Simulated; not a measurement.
# Ta(100) / 4.5 Å / 3 layers W(100) / 5.5 Å / Ta(100): current against voltage, part 2 of 2

How does Ta(100) / 4.5 Å / 3 layers W(100) / 5.5 Å / Ta(100) conduct as the bias rises, and where does the voltage fall?

unnamed code; plane-wave DFT, PBE, PAW files; density and current solved under bias between two reservoirs (Landauer), atoms on ideal sites.

So far. Step 2 (With a voltage probe of 25 meV): The biased cycles converged, and the potential of a lead differs from one period to the next by at most 78 meV, more than the few hundredths of an eV wanted.

## 3. Coherent transport alone

The probe is taken away, which leaves coherent transport: elastic scattering and the film's resonances stay, the loss of phase and energy in the film goes, and states bound in the film are filled by rule, by the side they lie on.

The input, input.yaml:

```yaml
crystal:
  lattice:
    - [3.30256, 0.0, 0.0]
    - [0.0, 3.30256, 0.0]
    - [0.0, 0.0, 73.1421194881]
  atoms:
    - { symbol: Ta, position: [0.0, 0.0, 0.0957040902] }
    - { symbol: Ta, position: [0.5, 0.5, 0.1182804116] }
    - { symbol: Ta, position: [0.0, 0.0, 0.1408567331] }
    - { symbol: Ta, position: [0.5, 0.5, 0.1634330545] }
    - { symbol: Ta, position: [0.0, 0.0, 0.1860093759] }
    - { symbol: Ta, position: [0.5, 0.5, 0.2085856974] }
    - { symbol: Ta, position: [0.0, 0.0, 0.2311620188] }
    - { symbol: Ta, position: [0.5, 0.5, 0.2537383402] }
    - { symbol: Ta, position: [0.0, 0.0, 0.2763146617] }
    - { symbol: Ta, position: [0.5, 0.5, 0.2988909831] }
    - { symbol: Ta, position: [0.0, 0.0, 0.3214673045] }
    - { symbol: Ta, position: [0.5, 0.5, 0.344043626] }
    - { symbol: Ta, position: [0.0, 0.0, 0.3666199474] }
    - { symbol: Ta, position: [0.5, 0.5, 0.3891962688] }
    - { symbol: Ta, position: [0.0, 0.0, 0.4117725903] }
    - { symbol: W, position: [0.5, 0.5, 0.4732966483] }
    - { symbol: W, position: [0.0, 0.0, 0.4931639936] }
    - { symbol: W, position: [0.5, 0.5, 0.5130313389] }
    - { symbol: Ta, position: [0.0, 0.0, 0.5882274097] }
    - { symbol: Ta, position: [0.5, 0.5, 0.6108037312] }
    - { symbol: Ta, position: [0.0, 0.0, 0.6333800526] }
    - { symbol: Ta, position: [0.5, 0.5, 0.655956374] }
    - { symbol: Ta, position: [0.0, 0.0, 0.6785326955] }
    - { symbol: Ta, position: [0.5, 0.5, 0.7011090169] }
    - { symbol: Ta, position: [0.0, 0.0, 0.7236853383] }
    - { symbol: Ta, position: [0.5, 0.5, 0.7462616598] }
    - { symbol: Ta, position: [0.0, 0.0, 0.7688379812] }
    - { symbol: Ta, position: [0.5, 0.5, 0.7914143026] }
    - { symbol: Ta, position: [0.0, 0.0, 0.8139906241] }
    - { symbol: Ta, position: [0.5, 0.5, 0.8365669455] }
    - { symbol: Ta, position: [0.0, 0.0, 0.8591432669] }
    - { symbol: Ta, position: [0.5, 0.5, 0.8817195884] }
    - { symbol: Ta, position: [0.0, 0.0, 0.9042959098] }
kpoints:
  mp_grid: { grid: [6, 6, 1] }
hamiltonian:
  xc: pbe
scf:
  occupations: { method: fermi_dirac, width: 0.1 }
  max_iter: 80
output:
  current_voltage:
    leads: [[6, 8], [24, 26]]
    bias: [0.5]
    kmesh: [12, 12]
    de: 0.036
    electrode_ends: [14, 18]
  write_potential: true
  write_density: true
  volumetric_format: npy
```

On the command line:

```bash
> dft run input.yaml --threads 4 --pin off --max-ram 15360MiB --backend cpu --events-out ev --progress --plain --runs-dir out
```

Numbers of over 12 decimals in the logs are rounded to 6 here.

What it wrote:

```text
[...]
Crystal: 33 atoms, lattice volume = 797.754 Å³
Basis set: ecut = 420 eV, 15749 PW (Γ)
Bands: 260, of which v1, the nominal top of the filled ones, is band 216 counted from 1 (215 counted from 0)
Symmetry: 8 space group operations
[...]
k-points: 10 of 36
[...]
SCF iter   1: F=—  HF=-329110.751373 eV  |F-HF|=—  |Δ(HF+E_count)|=         —  Δρ=1.44e-2  dr2=2.52e2  ethr=1.77e-3  ⟨swp⟩=9.4  Hψ=12736  notcnv=0  defer=13
[...]
SCF iter   9: F=-329109.714788 eV  HF=-329109.714788 eV  |F-HF|=1.15e-8  |Δ(HF+E_count)|=   5.26e-8  Δρ=1.25e-6  dr2=2.65e-8  ethr=2.31e-11  ⟨swp⟩=14.9  Hψ=8773  notcnv=0
SCF 1 converged in 9 iterations: F = -329109.714788 eV  dr2 = 2.65e-8
[...]
bias +0 V, iteration  1: dr2 4.10e-1 eV, mean Fermi level 13.1128 eV
bias +0 V, iteration  2: dr2 4.24e-3 eV, mean Fermi level 13.1114 eV
bias +0 V, iteration  3: dr2 5.09e-4 eV, mean Fermi level 13.1125 eV
bias +0 V, iteration  4: dr2 2.45e-5 eV, mean Fermi level 13.1125 eV
bias +0 V, iteration  5: dr2 2.05e-6 eV, mean Fermi level 13.1126 eV
bias +0 V, iteration  6: dr2 2.25e-7 eV, mean Fermi level 13.1126 eV
bias +0 V, iteration  7: dr2 9.71e-9 eV, mean Fermi level 13.1126 eV
bias +0.5 V, iteration  1: dr2 1.95e3 eV, mean Fermi level 13.1169 eV
bias +0.5 V, iteration  2: dr2 1.27e2 eV, mean Fermi level 13.0920 eV
bias +0.5 V, iteration  3: dr2 1.22e0 eV, mean Fermi level 13.0963 eV
bias +0.5 V, iteration  4: dr2 3.38e-2 eV, mean Fermi level 13.0944 eV
bias +0.5 V, iteration  5: dr2 2.64e-3 eV, mean Fermi level 13.0939 eV
bias +0.5 V, iteration  6: dr2 1.54e-4 eV, mean Fermi level 13.0937 eV
bias +0.5 V, iteration  7: dr2 1.39e-4 eV, mean Fermi level 13.0936 eV
bias +0.5 V, iteration  8: dr2 3.67e-6 eV, mean Fermi level 13.0936 eV
bias +0.5 V, iteration  9: dr2 1.40e-6 eV, mean Fermi level 13.0935 eV
bias +0.5 V, iteration 10: dr2 3.26e-8 eV, mean Fermi level 13.0935 eV
transmission: 154 of 1540 steps passed
transmission: 309 of 1540 steps passed
[...]
transmission: 1568 of 1568 steps passed
[...]
SCF converged after 9 iterations
Free energy (F): -329109.714788 eV
[...]
Internal energy: -329108.220634 eV  (E = F + TS)
E sigma→0 (E₀):  -329108.967711 eV
Entropy (-TS):   -1.494154 eV (-45.277 meV/atom)
Fermi energy:    13.107020 eV
[...]
--- Band table (eV; the first three rows and the last of 10) ---
  k-point 0: bands = [... 212 lower, 13.7998, 13.8409, 13.8409, 13.8410, 13.8410, 13.8572, 13.8572, 13.8579, ... 40 higher]
  k-point 1: bands = [... 212 lower, 13.4513, 13.4522, 13.4539, 13.4553, 13.5085, 13.5539, 13.6058, 13.7113, ... 40 higher]
  k-point 2: bands = [... 212 lower, 13.2174, 13.2176, 13.2650, 13.3130, 13.3163, 13.3325, 13.3571, 13.3575, ... 40 higher]
  k-point 9: bands = [... 212 lower, 13.0673, 13.5748, 13.5748, 13.5769, 13.5769, 13.8985, 13.8985, 14.0863, ... 40 higher]
--- Current–voltage curve ---
[...]
electrodes : end at 30.12 and 43.02 Å
  density    : 387 bands, filled at a thermal energy of 1.000e-1 eV; current at 300 K
[...]
At 0 V the conductance is 9.2014e-6 S, 8.4363e13 S/m².
  At 0.5 V, more electrons lie in bound states, which couple to no lead and are filled by their side, than have moved since 0 V: before a thin film that holds them the field can be low. See output.current_voltage.electrode_ends.
```

Wall time 20 min (4 threads of Arm Neoverse V1, shared host); peak memory 6.6 GiB; 72 min of CPU time.

This step gave:

```yaml
conductance_at_0_v: 8.44e13 S/m²
conductance_at_0_v_per_cell: 0.1188 G₀
current_at_0p5_v: 2.03e-6 A
voltage_drop_at_0p5_v: 0.4848 V
i_v_at_the_lowest_positive_bias_per_cell: 0.05247 G₀
```

Cell area 10.907 Å². The current through one cell, I by bias:

| bias (V) | current through one cell, I (μA) |
| --- | --- |
| 0.000 | 0 |
| 0.500 | 2.03 |

Curves for up to five of the biases; the window between the two Fermi levels is ±V/2. The transmission per spin, zone mean by energy, zero at the mean Fermi level; read off at these points:

| energy (eV) | 0 V | 0.5 V |
| --- | --- | --- |
| -0.540 | - | 0.0291 |
| -0.504 | - | 0.0319 |
| -0.468 | - | 0.0264 |
| -0.432 | - | 0.0762 |
| -0.396 | - | 0.0667 |
| -0.360 | - | 0.0531 |
| -0.324 | - | 0.0461 |
| -0.288 | 0.0522 | 0.0759 |
| -0.252 | 0.0380 | 0.0543 |
| -0.216 | 0.0271 | 0.0396 |
| -0.180 | 0.0223 | 0.0259 |
| -0.144 | 0.0263 | 0.0448 |
| -0.108 | 0.0310 | 0.0224 |
| -0.072 | 0.0790 | 0.0509 |
| -0.036 | 0.0986 | 0.0159 |
| 0.000 | 0.128 | 0.0169 |
| 0.036 | 0.133 | 0.0190 |
| 0.072 | 0.186 | 0.0292 |
| 0.108 | 0.113 | 0.0643 |
| 0.144 | 0.0967 | 0.0714 |
| 0.180 | 0.0981 | 0.119 |
| 0.216 | 0.0997 | 0.130 |
| 0.252 | 0.116 | 0.147 |
| 0.288 | 0.0992 | 0.117 |
| 0.324 | - | 0.0600 |
| 0.360 | - | 0.0472 |
| 0.396 | - | 0.0656 |
| 0.432 | - | 0.0881 |
| 0.468 | - | 0.117 |
| 0.504 | - | 0.101 |
| 0.540 | - | 0.0957 |

Open channels of the leads at 0 V, zone mean against energy, zero at the Fermi level:

| energy (eV) | channels left | channels right |
| --- | --- | --- |
| -0.288 | 2.97 | 2.97 |
| -0.252 | 2.85 | 2.85 |
| -0.216 | 2.91 | 2.91 |
| -0.180 | 2.97 | 2.97 |
| -0.144 | 2.85 | 2.85 |
| -0.108 | 2.80 | 2.80 |
| -0.072 | 2.77 | 2.77 |
| -0.036 | 2.60 | 2.60 |
| 0.000 | 2.58 | 2.60 |
| 0.036 | 2.49 | 2.49 |
| 0.072 | 2.35 | 2.35 |
| 0.108 | 2.30 | 2.30 |
| 0.144 | 2.30 | 2.30 |
| 0.180 | 2.30 | 2.30 |
| 0.216 | 2.30 | 2.30 |
| 0.252 | 2.13 | 2.13 |
| 0.288 | 2.02 | 2.02 |

Hartree potential energy less that at 0 V, planar mean, 0.5 V against z:

z (Å), Hartree potential energy less that at 0 V, planar mean, 0.5 V (eV) and a bar from the least value:
```
      0.0     -0.020 ###############
      2.5      0.113 #######################
      5.0      0.227 ##############################
      7.5      0.231 ##############################
     10.0      0.231 ##############################
     12.5      0.231 ##############################
     15.0      0.230 ##############################
     17.5      0.228 ##############################
     20.0      0.224 ##############################
     22.5      0.224 ##############################
     25.0      0.225 ##############################
     27.5      0.217 #############################
     30.0      0.212 #############################
     32.5      0.139 #########################
     35.0      0.180 ###########################
     37.5      0.190 ############################
     40.0      0.020 #################
     42.5     -0.223 ###
     45.0     -0.233 ##
     47.5     -0.264 #
     50.0     -0.260 #
     52.5     -0.265 #
     55.0     -0.266 #
     57.5     -0.268 
     60.0     -0.269 
     62.5     -0.270 
     65.0     -0.269 
     67.5     -0.275 
     70.0     -0.187 #####
     72.5     -0.054 #############
```

The conductance at 0 V is 8.4e13 S/m², 5.0 % over the 8.0e13 S/m² of the last finished run.

## 4. What came out

| Quantity | Value |
| --- | --- |
| conductance at 0 V, with the probe | 8.0e13 S/m² |
| current density at 0.5 V, with the probe | 2.47e13 A/m² |
| voltage drop at 0.5 V, with the probe | 0.484 V |

**Reading.** With the voltage probe the junction passes 2.5e13 A/m² at 0.5 V and has a conductance of 8.0e13 S/m² at 0 V. With 0.11 G0 per surface cell the junction lies between tunnelling and contact. 96.8 % of the bias falls between the cuts in the two leads at 0.5 V, the rest at the reservoirs. The conductance at 0 V is 1.6 times I/V at 0.5 V: with the probe the transmission lists the coherent part alone, so this isn't traced here. The leads' potential fails to repeat by up to 78 meV, more than the few hundredths of an eV wanted. On every other k-point the current with the probe differs by up to 31 % (at 0.5 V), so the mesh isn't converged. On every other k-point the current without the probe differs by up to 15 % (at 0.5 V), so the mesh isn't converged. With the voltage probe the current at 0.5 V is 1.33 times that of coherent transport alone; a probe lets electrons enter the film and leave at another wavevector and energy, and it also changes the film's filling under bias. Spin-orbit coupling is left out, which matters for Ta and W. W(100) is stretched by 4.4 % in plane to fit Ta(100), at its own atomic volume.

[Logs are printed without paths, hosts, clocks, repeated set-up lines and the standing remarks that a program may print on its own settings, such as how far it seeks lower states.]

[Hosts, paths, dates, database ids (printed as entryN), source tags and the programs' standing remarks are cut or masked in the printed files.]
